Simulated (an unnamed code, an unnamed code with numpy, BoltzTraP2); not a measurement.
# Band extrema and thermoelectric coefficients of Ca2SeO (invented, started as alpha-NaFeO2), part 3 of 3

Aim: where do the bands of Ca2SeO (invented, started as alpha-NaFeO2) have their extrema, how heavy are electrons and holes, and what Seebeck coefficient follows?

unnamed code; DFT LDA, scalar-relativistic, plane waves, PAW.

So far, gap on the ground-state mesh (eV): step 2 (a first look on a coarse mesh) 2.03; step 3 (rough relaxation) 1.30; step 4 (relaxing the structure) 1.33; step 5 (tighter thresholds) 1.33; step 6 (bands over the whole zone) 1.33.

**9. BoltzTraP2**

BoltzTraP2 reads the same dense bands, as an independent check.

This step: DFT LDA, scalar-relativistic, plane waves, PAW; rigid bands, constant relaxation time (BoltzTraP2 26.3.1).

Command:

```console
> btp2 -vv -n 2 interpolate -m 5 -e -0.1 -E 0.1 boltztrap.boltztrap
> btp2 -vv -n 2 integrate interpolation.bt2 250:800:250
```

The job ended after 6 s (2 threads of Arm Neoverse V2, shared host; peak memory 0.76 GiB).

Resolved: 1.6 or more steps of the interpolation mesh to the thermal or Fermi wavevector, and some 400 points in the thermal shell; interpolated between the rows of .condtens and .halltens to the stated doping; y agrees with x. Transport, by row:

```
T (K)  doping (cm^-3, + holes)  mu - E_VBM (eV)  S x (uV/K)  S z (uV/K)  sigma/tau x (1/(Ω m s))  sigma/tau z (1/(Ω m s))  kappa_e/tau x (W/(m K s))  kappa_e/tau z (W/(m K s))  R_H xyz, B along z (cm³/C)  resolved by the mesh
  250                 -1.00e21            1.583       -31.2       -28.4                  5.74e19                  4.90e19                    3.46e14                    2.95e14                    -0.00516                   yes
  250                 -3.00e20            1.421       -60.6         -63                  1.95e19                  1.56e19                    1.07e14                    8.97e13                     -0.0163                    no
  250                 -1.00e20            1.345      -115.4      -116.8                  6.64e18                  5.34e18                    3.51e13                    2.85e13                     -0.0501                    no
  250                 -3.00e19            1.298      -197.6        -197                  2.02e18                  1.64e18                    1.01e13                    8.19e12                      -0.168                    no
  250                 -1.00e19            1.268      -282.8      -283.8                  6.89e17                  5.56e17                    3.34e12                    2.66e12                      -0.498                    no
  250                 -1.00e18            1.215      -476.9      -478.7                  6.98e16                  5.61e16                    3.29e11                    2.61e11                       -4.93                    no
  250                  1.00e18            0.072       505.2       495.3                  4.79e16                  1.63e16                    2.26e11                    6.96e10                        10.1                   yes
  250                  1.00e19             0.02       308.5       299.5                  4.79e17                  1.62e17                    2.32e12                    6.99e11                           1                   yes
  250                  3.00e19          -0.0088       219.6       210.1                  1.42e18                  4.76e17                    7.26e12                    2.11e12                       0.334                   yes
  250                  1.00e20          -0.0511         139       122.5                  4.63e18                  1.48e18                    2.41e13                    7.19e12                      0.0991                   yes
  250                  3.00e20          -0.1134        75.5        63.6                  1.32e19                  3.80e18                    7.98e13                    1.95e13                       0.033                   yes
  250                  1.00e21          -0.2278        39.6         7.8                  3.80e19                  7.38e18                    2.48e14                    3.76e13                      0.0101                   yes
  500                 -1.00e21            1.578       -56.5       -58.9                  5.70e19                  4.86e19                    6.48e14                    5.59e14                    -0.00514                   yes
  500                 -3.00e20             1.41      -113.8      -116.9                  1.88e19                  1.54e19                    1.94e14                    1.63e14                     -0.0168                   yes
  500                 -1.00e20            1.322      -188.9      -190.7                  6.46e18                  5.25e18                    6.26e13                    5.22e13                     -0.0503                   yes
  500                 -3.00e19            1.255      -283.8      -285.3                  1.96e18                  1.60e18                    1.84e13                    1.53e13                      -0.168                   yes
  500                 -1.00e19            1.203      -375.6        -377                  6.58e17                  5.34e17                    6.11e12                    5.07e12                      -0.502                   yes
  500                 -1.00e18            1.102      -572.6      -574.1                  6.60e16                  5.35e16                    6.09e11                    5.04e11                       -5.02                   yes
  500                  1.00e18           0.1924       605.4       578.5                  4.53e16                  1.35e16                    4.42e11                    9.27e10                        9.99                   yes
  500                  1.00e19           0.0917       408.1       380.8                  4.52e17                  1.34e17                    4.44e12                    9.24e11                       0.998                   yes
  500                  3.00e19           0.0412       315.9       287.8                  1.35e18                  3.95e17                    1.34e13                    2.75e12                       0.333                   yes
  500                  1.00e20          -0.0214         220       189.6                  4.44e18                  1.25e18                    4.50e13                    8.88e12                      0.0996                   yes
  500                  3.00e20          -0.0956       144.2         107                  1.28e19                  3.23e18                    1.36e14                    2.36e13                      0.0332                   yes
  500                  1.00e21          -0.2167          84        22.7                  3.83e19                  6.40e18                    4.30e14                    5.02e13                      0.0102                   yes
  750                 -1.00e21            1.568       -82.3       -86.4                  5.59e19                  4.80e19                    9.02e14                    7.90e14                    -0.00517                   yes
  750                 -3.00e20             1.39      -154.1      -158.1                  1.83e19                  1.52e19                    2.68e14                    2.29e14                     -0.0169                   yes
  750                 -1.00e20            1.286      -236.9      -240.3                  6.26e18                  5.15e18                    8.73e13                    7.43e13                     -0.0506                   yes
  750                 -3.00e19            1.196      -335.8        -339                  1.90e18                  1.56e18                    2.59e13                    2.20e13                      -0.169                   yes
  750                 -1.00e19            1.121      -429.1      -432.2                  6.34e17                  5.20e17                    8.61e12                    7.32e12                      -0.505                   yes
  750                 -1.00e18            0.971      -626.7      -629.8                  6.36e16                  5.21e16                    8.64e11                    7.30e11                       -5.05                   yes
  750                  1.00e18           0.3339       667.4       619.9                  4.25e16                  1.07e16                    6.22e11                    8.91e10                        10.1                   yes
  750                  1.00e19           0.1841       469.8       422.2                  4.25e17                  1.06e17                    6.15e12                    8.18e11                        1.01                   yes
  750                  3.00e19           0.1108       376.5       328.1                  1.27e18                  3.13e17                    1.85e13                    2.43e12                       0.336                   yes
  750                  1.00e20           0.0254       277.1       226.4                  4.18e18                  9.95e17                    6.14e13                    7.80e12                       0.101                   yes
  750                  3.00e20          -0.0657       193.6       136.3                  1.22e19                  2.60e18                    1.83e14                    2.10e13                      0.0337                   yes
  750                  1.00e21          -0.2004       117.7        40.7                  3.72e19                  5.44e18                    5.76e14                    5.00e13                      0.0102                   yes
```

**10. Summary of results**

```yaml
gap: 1.283 eV, indirect
valence_band_maximum: Γ
conduction_band_minimum: F
electron_masses_m: 0.269, 0.373, 1.53
electron_valleys: 3
hole_masses_along_100_from_the_top_branch_down_m: 0.908, 0.203
hole_masses_along_001_from_the_top_branch_down_m: 1.48, 1.48
seebeck_coefficient_at_300_k_n_type_1e19_cm_minus3_x_y_z: -310, -310, -311 µV/K
seebeck_coefficient_at_300_k_p_type_1e19_cm_minus3_x_y_z: 335, 335, 322 µV/K
```

**Reading.** Ca2SeO (invented, started as alpha-NaFeO2) has an indirect gap of 1.28 eV at this level, from Γ to F, with conductivity masses of 0.43 mₑ (from the curvature) for electrons and 0.76 mₑ (thermal average) for holes. The conduction valley is strongly anisotropic: its heaviest mass is 5.7 times its lightest. The valence top is 2-fold degenerate, so holes have several branches whose masses depend on direction. At 1e20 cm⁻³ and 300 K the power factor over τ is larger for electrons, by a factor of 1.3; equal relaxation times are assumed, which favours heavy bands. At low doping and high temperature, carriers excited across this gap cut the Seebeck coefficient and raise the Lorenz number. Between 1e17 and 1e18 cm⁻³ the Seebeck coefficient of holes falls by 198 µV/K, the (k/e) ln 10 = 198 µV/K a decade of a non-degenerate gas. The Lorenz number goes from 1.87 there (1.86 for one parabolic band at constant τ) to 2.33 at 1e21 cm⁻³, near the degenerate limit of 2.44, in 1e-8 V²/K². Semilocal functionals usually give gaps that are too small, and light masses that are too light along with them. Spin–orbit coupling is left out, which can shift and split bands of the heavier elements. The structure was built on a prototype and is not known to exist; its stability against other structures was not tested.

[Launcher and loader lines and one remark on files are left out of these logs.]

[Logs are printed without paths, hosts, clocks, repeated set-up lines and the standing remarks that a program may print on its own settings, such as how far it seeks lower states.]

[Hosts, paths, dates, database ids (printed as entryN), source tags and the programs' standing remarks are cut or masked in the printed files.]
